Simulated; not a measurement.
# Simulated STM of V monolayer on Au(111), started antiferromagnetic, part 3 of 4

Wanted: filled- and empty-state images of V monolayer on Au(111), started antiferromagnetic.

Plane-wave DFT, PBE, built-in PAW (the session's first sound run).

So far, work function, upper face (eV): step 2 (relaxing the slab) 4.77.

**3. Band densities for the images (continued)**

Level of this step: plane-wave DFT, PBE, built-in PAW; Tersoff-Hamann images.

The spin polarisation of the vacuum states at 4 A by energy, zero at the Fermi level:

```csv
energy (eV),mean over the cell,over the first top atom,over the second top atom,over V (atom 9),over Au (atom 7)
-1.90,-4.4e-8,0.262,-0.262,0.262,-0.0944
-1.70,-3.2e-8,0.120,-0.120,0.120,-0.0626
-1.50,-5.4e-8,0.0396,-0.0396,0.0396,-0.00967
-1.30,-2.8e-8,-0.168,0.168,-0.168,0.0561
-1.10,-2.2e-8,-0.499,0.499,-0.499,0.124
-0.90,-6.0e-8,-0.115,0.115,-0.115,-0.206
-0.70,-3.5e-8,0.0846,-0.0846,0.0846,-0.0593
-0.50,-3.3e-8,0.257,-0.257,0.257,-0.135
-0.30,-5.0e-8,0.329,-0.329,0.329,-0.0617
-0.10,-7.9e-9,0.425,-0.425,0.425,-0.161
-0.05,-4.3e-9,0.364,-0.364,0.364,-0.114
0.05,1.4e-8,0.198,-0.198,0.198,-0.117
0.10,4.0e-8,0.186,-0.186,0.186,-0.103
0.30,-2.2e-8,0.333,-0.333,0.333,-0.254
0.50,-2.3e-7,0.340,-0.340,0.340,-0.0868
0.70,2.4e-7,0.199,-0.199,0.199,-0.0287
0.90,5.6e-8,0.242,-0.242,0.242,-0.0579
1.10,-1.2e-7,0.113,-0.113,0.113,0.0913
1.30,2.3e-7,-0.0243,0.0243,-0.0243,0.204
1.50,-3.5e-8,-0.154,0.154,-0.154,0.275
1.70,7.8e-8,-0.552,0.552,-0.552,0.361
1.90,3.2e-8,-0.701,0.701,-0.701,0.307
```

States from -0.5 to 0 eV. The planar mean of the window's density by height over the top atom:

```csv
height over the top atom (Å),planar mean of the window's density (e/Å³)
1.50,0.0200
1.75,0.0133
2.00,0.00839
2.25,0.00514
2.50,0.00308
2.75,0.00181
3.00,0.00106
3.25,6.1e-4
3.50,3.5e-4
3.75,2.0e-4
4.00,1.1e-4
4.25,6.3e-5
4.50,3.5e-5
4.75,2.0e-5
5.00,1.1e-5
5.25,6.0e-6
5.50,3.3e-6
5.75,1.8e-6
6.00,9.9e-7
6.25,5.4e-7
6.50,3.0e-7
6.75,1.6e-7
```

Projected DOS per atom over height of the atomic layer and energy from the Fermi level. Layers: Au2 Au2 Au2 Au2 V2 from below.

Values in states/eV, 22 rows by 5 columns, each cell a mean:
```
0.17 0.22 0.24 0.17 0.38
0.17 0.18 0.21 0.20 0.66
0.12 0.15 0.22 0.19 1.12
0.14 0.16 0.16 0.21 1.85
0.15 0.16 0.15 0.21 2.46
0.19 0.20 0.18 0.21 2.19
0.18 0.18 0.13 0.18 1.44
0.25 0.26 0.21 0.20 1.82
0.22 0.20 0.19 0.23 2.00
0.28 0.28 0.24 0.21 1.93
0.26 0.23 0.22 0.36 2.66
0.31 0.28 0.31 0.35 2.21
0.30 0.25 0.31 0.45 2.07
0.68 0.35 0.44 0.39 1.19
2.67 2.73 1.83 0.66 0.51
2.70 2.49 2.01 0.97 0.29
2.11 1.50 1.88 1.01 0.16
2.69 1.60 3.12 1.86 0.34
2.49 1.55 2.05 2.26 0.24
2.82 2.06 2.07 2.31 0.19
2.55 2.63 2.44 2.82 0.25
1.44 2.07 1.98 2.43 0.18
```
Columns: height of the atomic layer (Å) from 8.5 to 18.0 (not evenly spaced); rows upwards: energy from the Fermi level (eV) from -4.97 to 3.92.

Spin density in the ca plane at fractional y = 0.000, with atoms of Au and V within 0.2 Å of it.

Ten even steps from '0' (-2.2 e/Å³) to '9' (2.2 e/Å³), each cell a mean:
```
44444444444444444444445568755444444444444444
44444444444444444444444555555444444444444444
44444444444444444444444455554444444444444444
44444444444444444444444444444444444444444444
44444444444444444444444444444444444444444444
44444444444444444444444443444444444444444444
44444444444444444444444431244444444444444444
44444444444444444444444420134444444444444444
44444444444444444444444432344444444444444444
44444444444444444444444444444444444444444444
44444444444444444444444444444444444444444444
44444444444444444444444444444444444444444444
44444444444444444444444555555444444444444444
44444444444444444444445556655444444444444444
44444444444444444444445579865444444444444444
```
Columns run along c (16.0 Å, from fractional 0.34 to 0.94 of the cell), rows up along a (5.8 Å). Atoms in or near the plane, at fractional coordinates: Au at (0.41, 0.00), Au at (0.41, 0.50), V at (0.68, 0.00), V at (0.68, 0.50).

Band density in the ca plane at fractional y = 0.000, with atoms of Au and V within 0.2 Å of it.

Ten steps, logarithmic in the rise over the least value, from '0' (0.00 Å⁻³) to '9' (0.18 Å⁻³), each cell a mean:
```
00123343211111110000113589864210000000000000
10012332111121111111112356643210000000000000
10011111111222111112111233332210000000000000
11001111101122111122111122322110000000000000
11011111101111111111111233332210000000000000
11012332110111111011112356653210000000000000
10123443211111110000113589874210000000000000
00123443211111110000113689974210000000000000
10012332111111111000112478754210000000000000
10011221111122111111111245433210000000000000
11001111111222111112111123332110000000000000
11001111101122111112111123332210000000000000
11011221101111111111111245443210000000000000
10112332110111110000112468764210000000000000
00123443211111110000113689975310000000000000
```
Columns run along c (16.0 Å, from fractional 0.34 to 0.94 of the cell), rows up along a (5.8 Å). Atoms in or near the plane, at fractional coordinates: Au at (0.41, 0.00), Au at (0.41, 0.50), V at (0.68, 0.00), V at (0.68, 0.50).

Band density in the ca plane at fractional y = 0.000, with atoms of Au and V within 0.2 Å of it.

Values in units of 1e-1 Å⁻³, 8 rows by 16 columns, each cell a mean:
```
0.0 0.1 0.2 0.1 0.0 0.0 0.1 0.1 1.3 4.0 0.7 0.1 0.0 0.0 0.0 0.0
0.1 0.0 0.1 0.0 0.1 0.1 0.1 0.2 0.2 0.4 0.3 0.1 0.0 0.0 0.0 0.0
0.1 0.1 0.1 0.0 0.1 0.1 0.1 0.1 0.3 0.7 0.3 0.1 0.0 0.0 0.0 0.0
0.0 0.2 0.3 0.1 0.0 0.0 0.0 0.1 1.9 6.1 0.9 0.1 0.0 0.0 0.0 0.0
0.0 0.1 0.2 0.1 0.0 0.0 0.1 0.1 1.3 4.1 0.7 0.1 0.0 0.0 0.0 0.0
0.1 0.0 0.1 0.0 0.1 0.1 0.1 0.2 0.2 0.4 0.3 0.1 0.0 0.0 0.0 0.0
0.1 0.1 0.1 0.0 0.1 0.1 0.1 0.1 0.3 0.7 0.3 0.1 0.0 0.0 0.0 0.0
0.0 0.2 0.3 0.1 0.0 0.0 0.0 0.1 1.9 6.1 0.9 0.1 0.0 0.0 0.0 0.0
```
Columns run along c (16.0 Å, from fractional 0.34 to 0.94 of the cell), rows up along a (5.8 Å). Atoms in or near the plane, at fractional coordinates: Au at (0.41, 0.00), Au at (0.41, 0.50), V at (0.68, 0.00), V at (0.68, 0.50).

By hand: a state at energy E under a flat barrier decays with κ = 0.512 √(barrier in eV) Å⁻¹. For the window at +0.1 V the mean barrier is 4.83 − (+0.05) = 4.78 eV, so κ = 1.12 Å⁻¹ for states at the zone centre; the fit gives 1.09 Å⁻¹. It is smaller, as where the barrier has not reached its full height so near the surface.

Over the biases and setpoints the corrugation runs from 0.010 to 0.038 Å.

**4. Another functional: hamiltonian.xc = "r2scan"**

This step: plane-wave DFT, r2SCAN, built-in PAW; Tersoff-Hamann images, but for the change named below.

The geometry is kept and the functional is r2SCAN; other changes against the main runs: but for the change named below files and cutoff 420 → 500.

File input.yaml:

```yaml
crystal:
  lattice:
    - [5.7699913345, 0.0, 0.0]
    - [1.4424978336, 2.4984795376, 0.0]
    - [0.0, 0.0, 26.4223563932]
  atoms:
    - { symbol: Au, position: [0.33333333, 0.66666667, 0.3216972731] }
    - { symbol: Au, position: [0.83333333, 0.66666667, 0.3216972731] }
    - { symbol: Au, position: [0.0, 0.0, 0.4108486365] }
    - { symbol: Au, position: [0.5, 0.0, 0.4108486365] }
    - { symbol: Au, position: [0.1656092351, 0.3355664733, 0.5044729392] }
    - { symbol: Au, position: [0.6656092352, 0.3355664731, 0.5044729393] }
    - { symbol: Au, position: [0.3303115901, 0.6730096638, 0.5992103276] }
    - { symbol: Au, position: [0.8303115906, 0.6730096631, 0.599210328] }
    - { symbol: V, position: [-0.0016885422, 0.0049787761, 0.6828728584], spin: 3.0 }
    - { symbol: V, position: [0.4983114535, 0.0049787804, 0.6828728582], spin: -3.0 }
magnetization:
  spin_polarized: true
kpoints:
  mp_grid: { grid: [12, 24, 1] }
hamiltonian:
  xc: r2scan
scf:
  occupations: { method: fermi_dirac, width: 0.05 }
  convergence: { dr2_threshold: 1.0e-09 }
  n_extra_bands: 22
efield:
  axis: 3
  dipole_correction: true
  ramp_position: 0.97
  ramp_width: 0.06
output:
  band_densities: [{ e_range: [-0.5, 0] }, { e_range: [0, 0.5] }]
  write_potential: true
  write_density: true
  volumetric_format: npy
```

On the command line:

```bash
$ dft run input.yaml --threads 8 --pin off --max-ram 12288MiB --backend cpu --events-out ev --progress --plain --runs-dir out
```

Numbers of over 12 decimals in the logs are rounded to 6 here.

The log of the run:

```text
[...]
Crystal: 10 atoms, lattice volume = 380.910 Å³
Basis set: ecut = 500 eV, 9653 PW (Γ), exchange–correlation on 180×96×800 points (64 copies of the dense FFT grid, shifted against one another)
Bands: 111, of which v1, the nominal top of the filled ones, is band 89 counted from 1 (88 counted from 0)
Symmetry: 1 space group operations
k-points: 146 of 288 (time reversal used)
[...]
Starting moments: Σ|m| = 6 μB on 2 of 10 sites
[...]
SCF iter   1: F=—  HF=-111140.388091 eV  |F-HF|=—  |Δ(HF+E_count)|=         —  Δρ=2.42e-2 (↑2.42e-2 ↓2.42e-2)  dr2=7.96e1  dr2_τ=1.37e-1  dr2_m=7.95e-2  M=-0.000 μB ∫|m|=5.964 μB  β_m=0.30  ethr=3.10e-3  p=-0.000 e·Å  D=-5.67e-6 V/Å  ΔV_dip=0.00 eV  dr2_dipole=3.18e1  V_vac-E_F(+/−)=5.20/5.20 eV  ⟨swp⟩=6.7  Hψ=126414  notcnv=0  defer=1214
[...]
SCF iter  37: F=-111138.990577 eV  HF=-111138.990577 eV  |F-HF|=2.91e-11  |Δ(HF+E_count)|=  5.82e-11  Δρ=6.07e-8 (↑6.07e-8 ↓2.08e-8)  dr2=7.65e-11  dr2_τ=3.16e-13  dr2_m=2.68e-12  M=0.000 μB ∫|m|=6.020 μB  ethr=1.00e-12  p=0.012 e·Å  D=5.68e-3 V/Å  ΔV_dip=-0.15 eV  dr2_dipole=1.52e-12  V_vac-E_F(+/−)=5.00/5.15 eV  ⟨swp⟩=2.0  Hψ=43491  notcnv=0
SCF 1 converged in 37 iterations: F = -111138.990577 eV  dr2 = 7.65e-11
[...]
WARN: The input density's exchange-correlation potential varies sharply where the density is thin. Do not read a vacuum level from v_tot or v_xc, or from such a field of the output density. On a cell that repeats whose density bears no net charge and no dipole along the vacuum's axis use v_es (v_loc + v_h of the components); under efield.dipole_correction with no amplitude use v_es + v_field, which holds any external [...]
this state was not tested for a lower state beside it, because the mixer in use, unlike msr1, does not test its closes by its own steps (another_mixer; see scf.mixing.algorithm and scf.lower_state_search)
SCF converged after 37 iterations
an eigenvalue changed by more than its tolerance at an iteration that met the thresholds in force, so the SCF went on 2 times, its first undamped step at iteration 33: the last check found none over its tolerance
Magnetization: 0.0000 μB (89.0000 up, 89.0000 down)
Absolute magnetization: 6.0364 μB (∫|ρ↑−ρ↓|, with the PAW one-centre terms)
[...]
Per-site moments (μB) at R_I (Å): [(-0.003681, 1.190061), (0.00368094, 1.190061), (-0.00743375, 1.190061), (0.00743367, 1.190061), (0.00627486, 1.190061), (-0.00627492, 1.190061), (-0.0082927, 1.140086), (0.00829257, 1.140086), (2.451594, 1.140086), (-2.451590, 1.140086)]
Free energy (F): -111138.990577 eV
[...]
Internal energy: -111138.942967 eV  (E = F + TS)
E sigma→0 (E₀):  -111138.966772 eV
Entropy (-TS):   -0.047610 eV (-4.761 meV/atom)
Fermi energy:    5.715022 eV
Dipole field:    D = 0.005683 V/Å  (p = 0.011964 e·Å, saw-weighted, corrected)
Work function:   Φ+ = 5.0027 eV   Φ− = 5.1529 eV
[...]
--- Band table (eV; the first three rows and the last of 292) ---
  k-point 0 ↑: bands = [... 85 lower, 4.3519, 4.8429, 5.1836, 5.7197, 5.8287, 6.0692, 6.4253, 6.4637, ... 18 higher]
  k-point 1 ↑: bands = [... 85 lower, 4.4097, 4.8787, 5.2287, 5.7334, 5.8609, 6.0376, 6.2710, 6.4967, ... 18 higher]
  k-point 2 ↑: bands = [... 85 lower, 4.5450, 4.9298, 5.3179, 5.6648, 5.9135, 6.0052, 6.1851, 6.5807, ... 18 higher]
  k-point 145 ↓: bands = [... 85 lower, 5.6647, 5.7380, 5.8698, 6.3302, 6.4030, 6.5099, 6.9953, 7.8439, ... 18 higher]
--- Band densities, each state counted as filled ---
  window                                       electrons  max residual (eV)  cut levels
  e_range: [-0.5, 0]                 1.815972 + 1.815972             4.3e-6           0
  e_range: [0, 0.5]                  1.253472 + 1.253472             2.2e-4           0
```

Run time: 24 min. Hardware: 8 threads of Arm Neoverse V2, shared host; peak memory 10 GiB; 3.2 h of CPU time.

This step gave:

```
energy at zero smearing        : -111138.9668 eV
work function, upper face      : 5.003 eV
work function, lower face      : 5.153 eV
dipole along the normal        : 0.01196 e·Å
decay constant at -0.5 V       : 1.202 Å⁻¹
decay constant at +0.5 V       : 1.169 Å⁻¹
step between the vacuum levels : -0.1502 eV
```

Tip height over the top atom over a1 and a2. Constant current at the density 3.043e-04 e/Å^3, sample bias -0.5 V.

Ten even steps from '0' (3.493 Å) to '9' (3.509 Å):
```
99864100257999752001468
99964100146999752001368
99864100136899752001358
89864100136899752000357
88864200135788752000257
78864200025688652000146
68764100024688652000136
67764100014677652000135
66653100013566642000135
56653100013566542000135
56653100013566532000135
56553100123566531000135
56543100124565531101235
56543100134565531101245
66543111135665531111345
66543111235666531111356
66643111246666531112356
77653111356776531112467
88653111356887531112468
88753111357887531112568
98753111357898631112568
99863101357998641112578
99863101357998642012579
99864101257999752001469
```
Columns: a1 from 0 to 0.978; rows upwards: a2 from 0 to 0.958.

Tip height over the top atom over a1 and a2. Constant current at the density 3.043e-04 e/Å^3, sample bias -0.5 V, tip polarisation 0.4 along the up spin.

Ten even steps from '0' (3.40 Å) to '9' (3.59 Å):
```
99987653210000123457899
99987653210000123457899
99987653210000123457899
99987653210000123457899
99987653210000123457899
99987653210000123457899
99987653210000123456899
99987653210000123456889
99987653210000123456889
99987653210000123457889
99987653210000123457889
99987653210000123457889
99987653210000123457889
99987653210000123457899
99987653210000123457899
99987653210000123457899
99987653210000123467899
99987653210000123467899
99987653210000123467899
99987653210000123467899
99987653210000123467899
99987653210000123457899
99987653210000123457899
99987653210000123457899
```
Columns: a1 from 0 to 0.978; rows upwards: a2 from 0 to 0.958.

Tip height over the top atom over a1 and a2. Constant current at the density 7.725e-05 e/Å^3, sample bias +0.5 V.

Ten even steps from '_' (3.485 Å) to '@' (3.510 Å):
```
%%@@@@@@%%%%##******##%%%%@@@@@@%%##********%%
%%%%@@@@@@%%##**++++**##%%@@@@@@%%##**++++**##
##%%@@@@@@%%##++====++**%%@@@@@@%%##**++==++**
**%%@@@@@@%%**++======**##%%@@@@%%##++======++
++##%%@@@@%%**++------==**%%@@@@%%##++==----==
==**%%@@@@%%**==--::::--++##%%@@%%##++--::::--
--++##%%@@%%**==::....::==**%%@@%%##++--::..::
::==**%%%%%%**==::..__..--++##%%%%##++--..__..
..--++##%%%%**==::______::==**%%%%##++--..____
__::==**%%%%##++::______..==**##%%##++--..____
__..==**##%%##++--..____..--++##%%##**==..____
__..--++##%%##**--..______::==**####**==::____
__..::++**####**==::______::==**####**==::..__
__..::==**####**++--..__..::==**######++--..__
....::==**##%%##++==::....::==**##%%##**==::..
::::--==**##%%##**==--::::::==**##%%##**++--::
------==**##%%%%##++==------==**##%%%%##**==--
======++**##%%%%##**++======++**##%%%%##**++==
++++++****##%%%%%%##**++++++++**##%%%%%%##**++
**********##%%%%%%####**********##%%%%%%####**
####**######%%%%%%%%######**######%%%%%%%%####
%%%%%%########%%%%%%%%%%%%%%##########%%%%%%%%
%%%%%%%%%%%%########%%%%%%%%%%%%%%########%%%%
%%%%@@%%%%%%####**####%%%%@@@@%%%%####**####%%
```
Columns: a1 from 0 to 0.978; rows upwards: a2 from 0 to 0.958.

Tip height over the top atom over a1 and a2. Constant current at the density 7.725e-05 e/Å^3, sample bias +0.5 V, tip polarisation 0.4 along the up spin.

Values in Å, 12 rows by 16 columns, each cell a mean:
```
3.55 3.55 3.53 3.51 3.49 3.47 3.46 3.45 3.45 3.47 3.48 3.50 3.52 3.53 3.54 3.55
3.54 3.54 3.53 3.52 3.50 3.47 3.46 3.45 3.45 3.47 3.48 3.50 3.51 3.52 3.53 3.54
3.54 3.54 3.53 3.52 3.50 3.47 3.46 3.45 3.45 3.47 3.48 3.50 3.51 3.52 3.53 3.53
3.53 3.53 3.53 3.52 3.50 3.48 3.46 3.45 3.46 3.47 3.49 3.50 3.51 3.51 3.52 3.52
3.52 3.52 3.52 3.51 3.50 3.48 3.46 3.45 3.46 3.47 3.49 3.50 3.51 3.51 3.52 3.52
3.51 3.51 3.51 3.50 3.49 3.47 3.46 3.45 3.46 3.47 3.49 3.51 3.52 3.52 3.52 3.52
3.52 3.51 3.51 3.50 3.49 3.47 3.46 3.45 3.46 3.47 3.49 3.51 3.52 3.53 3.52 3.52
3.52 3.51 3.50 3.49 3.48 3.47 3.46 3.45 3.46 3.47 3.49 3.51 3.53 3.53 3.53 3.53
3.53 3.52 3.51 3.49 3.48 3.47 3.45 3.45 3.46 3.47 3.49 3.51 3.53 3.54 3.54 3.54
3.54 3.53 3.51 3.50 3.48 3.46 3.45 3.45 3.45 3.47 3.49 3.51 3.53 3.54 3.55 3.54
3.55 3.54 3.52 3.50 3.48 3.46 3.45 3.45 3.45 3.47 3.49 3.51 3.53 3.54 3.55 3.55
3.55 3.54 3.53 3.51 3.49 3.47 3.45 3.45 3.45 3.47 3.49 3.51 3.52 3.54 3.55 3.55
```
Columns: a1 from 0 to 0.978; rows upwards: a2 from 0 to 0.958.

Site moment by atom:

```csv
atom,site moment (μB)
Au1,0.00
Au2,0.00
Au3,-0.01
Au4,0.01
Au5,0.01
Au6,-0.01
Au7,-0.01
Au8,0.01
V9,2.45
V10,-2.45
```

The work function comes to 5.00 eV, +0.17 eV from the first level.

[end of part 3 of 4]

[Logs are printed without paths, hosts, clocks, repeated set-up lines and the standing remarks that a program may print on its own settings, such as how far it seeks lower states.]

[Hosts, paths, dates, database ids (printed as entryN), source tags and the programs' standing remarks are cut or masked in the printed files.]
